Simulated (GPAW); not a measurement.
TlCl (honeycomb monolayer), treated twice.

The cell holds 2 atoms: 1 Tl and 1 Cl. Its edges and angles: a = 3.901 Å, b = 3.901 Å, c = 11.400 Å, α = 90.0°, β = 90.0°, γ = 120.0°. Vacuum lies along c.

```xyz
2
Lattice="3.9009 0.0000 0.0000 -1.9505 3.3783 0.0000 0.0000 0.0000 11.4000" Properties=species:S:1:pos:R:3
Tl    0.0000    2.2522    4.8829
Cl    1.9505    1.1261    6.5185
```

The structure was relaxed with LDA. The runs that relaxed it are not among those shown. Spin-orbit coupling is left out unless a run names it.

The first (GPAW, one-shot HSE06 on LDA, PAW, 6×6×1 mesh, static) moved the gap on the mesh from 3.22 eV to 4.09 eV.

What gap does the second give (GPAW, G0W0 on LDA, PAW, 6×6×1 mesh, 113 bands, screening to 48 eV, full frequency, Hilbert transform)?

5.41 eV, that is +1.32 eV from the first. The hybrid holds a fixed share of exchange, while G0W0 computes the screening of this system.

These stock PAW sets were not made for GW.

In the G0W0 run levels were corrected at 3 k points alone, so a gap called «on the mesh» is the least over those, and an edge elsewhere would be missed.

Measured cost of this study's runs, whether or not they are used above (GPAW, TlCl, 2 atoms, cutoff 450 eV), all on 4 MPI ranks of Intel Xeon Platinum 8488C (Sapphire Rapids), shared host:

| run | level | k-mesh | bands | screening cutoff | frequencies | wall time |
| --- | --- | --- | --- | --- | --- | --- |
| SCF | LDA | 9×9×1 | – | – | – | 5.1 s |
| states at fixed density | LDA | 6×6×1 | 254 | – | – | 49 s |
| G0W0 | LDA | 6×6×1 | 113 | 48 eV | full frequency | 27 s |
| hybrid levels | HSE06 on LDA | 6×6×1 | – | – | – | 4.1 s |

Each time is that of one step. Some steps read the files of earlier runs, which need not all be listed here.

[Paths, hosts, dates, memory and timing lines, banners, echoed tables and standing remarks are left out of the program output.]

[Logs are printed without paths, hosts, clocks, repeated set-up lines and the standing remarks that a program may print on its own settings, such as how far it seeks lower states.]

[Runs of the session that timed out or met a known fault of the program may be left out.]

[Hosts, paths, dates, database ids (printed as entryN), source tags and the programs' standing remarks are cut or masked in the printed files.]
